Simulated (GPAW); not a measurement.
# stanene monolayer: dipole along the normal against field, fitted and tested on a withheld row

System: stanene monolayer, 2 Sn in the cell. Cell as run: a = 4.665, b = 4.665, c = 18.848 Å, angles 90.0, 90.0, 120.0°, 2 atoms. From the study “Screening of a field by stanene monolayer”.

Method: GPAW, PAW setups; layer in a repeated cell with vacuum, relaxation of atoms and in-plane cell; induced dipole against applied field (GPAW 26.7.0). Settings shared by all rows: cutoff 400 eV. The layer's cell and atoms come from the relaxation; spin-orbit coupling and temperature are left out.

Results; the value marked ? is withheld:

```csv
field (V/Å),dipole along the normal (e·Å)
-0.2,-0.0797
-0.1,-0.0398
-0.05,?
0,0.0001
0.05,0.0199
0.1,0.0398
0.2,0.0797
0.3,0.1197
```

**Question.** Fit the rows given and predict the dipole along the normal at field = -0.05 V/Å.

**Law.** In a weak field the induced dipole is proportional to the field, so the points should lie on a straight line whose intercept is the permanent dipole. In symbols, p = c0 + c1 F, with dipole along the normal in e·Å.

**Fit.** Least squares on 7 rows: the means are 0.05 for F and 0.0199571 for the value; the sums about the means are Sxx = 0.175 and Sxy = 0.06976. So c1 = Sxy/Sxx = 0.398629 and c0 = 0.0199571 − c1 × 0.05 = 2.5714e-5.

```csv
field (V/Å),computed,fit,computed − fit
-0.2,-0.0797,-0.07970,0.00000
-0.1,-0.0398,-0.03984,0.00004
0,0.0001,0.00003,0.00007
0.05,0.0199,0.01996,-0.00006
0.1,0.0398,0.03989,-0.00009
0.2,0.0797,0.07975,-0.00005
0.3,0.1197,0.11961,0.00009
```

The slope, 0.399 e Å²/V, is the response of the cell; times 14.40 eV Å it is a polarisability volume α of 5.74 Å³. Over the cell's area of 18.85 Å², 4πα/A = 3.83 Å, which in a slab model is d (1 − 1/ε).

**Prediction.** At field = -0.05 V/Å the law predicts -0.01991 e·Å. The computed value is -0.0199 e·Å, within one unit of its last digit of the prediction. The row lies between fitted rows, so this is an interpolation. The miss is of the size of the rounding of the printed values.

Measured cost of this study's runs, whether or not they are used above (GPAW, whole script, PBE, Sn, 2 atoms, k-mesh 9×9, cutoff 400 eV): 8 runs, 26 to 81 s each, on 1 thread of AMD EPYC 7R13 (Zen 3), shared host.

[Logs are printed without paths, hosts, clocks, repeated set-up lines and the standing remarks that a program may print on its own settings, such as how far it seeks lower states.]

[Hosts, paths, dates, database ids (printed as entryN), source tags and the programs' standing remarks are cut or masked in the printed files.]
